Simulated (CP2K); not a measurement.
Two runs for the Cl L₂,₃ edge of chlorooxirane. Run A: CP2K XAS_TDP, all-electron GAPW, PBEh(45%), aug-pc-1, TDA, ZORA, spin–orbit coupling. Run B differs in one setting.

First lines with a strength over 0.0003. A:

```csv
atom,energy (eV),states,"strength, one atom"
Cl1 (bonded to C),199.03,2,0.0065
,200.55,2,0.0043
,201.55,2,0.0010
,201.67,2,0.0007
,201.70,1,0.0012
```

B:

```csv
atom,energy (eV),states,"strength, one atom"
Cl1 (bonded to C),202.80,2,0.0061
,204.30,2,0.0043
,205.32,2,0.0009
,205.40,2,0.0008
,205.43,1,0.0013
```

Which was it: the functional, the basis, GW2X switched on?

GW2X switched on. GW2X shifts the lines nearly together; each 2p level gets its own shift. The lowest line over the strength cut lies at 202.80 eV, against 199.03 eV (PBEh(45%), aug-pc-1).

Wall times of the underlying runs (CP2K, core-level spectrum, PBEh(45%), all-electron, C2H3ClO, 7 atoms, basis aug-pc-1): 2 runs, 14 to 36 s each, on 2 threads of Arm Neoverse V2, shared host.

[Banner, clock and machine lines of the logs are left out without a mark of their own.]

[Logs are printed without paths, hosts, clocks, repeated set-up lines and the standing remarks that a program may print on its own settings, such as how far it seeks lower states.]

[Hosts, paths, dates, database ids (printed as entryN), source tags and the programs' standing remarks are cut or masked in the printed files.]
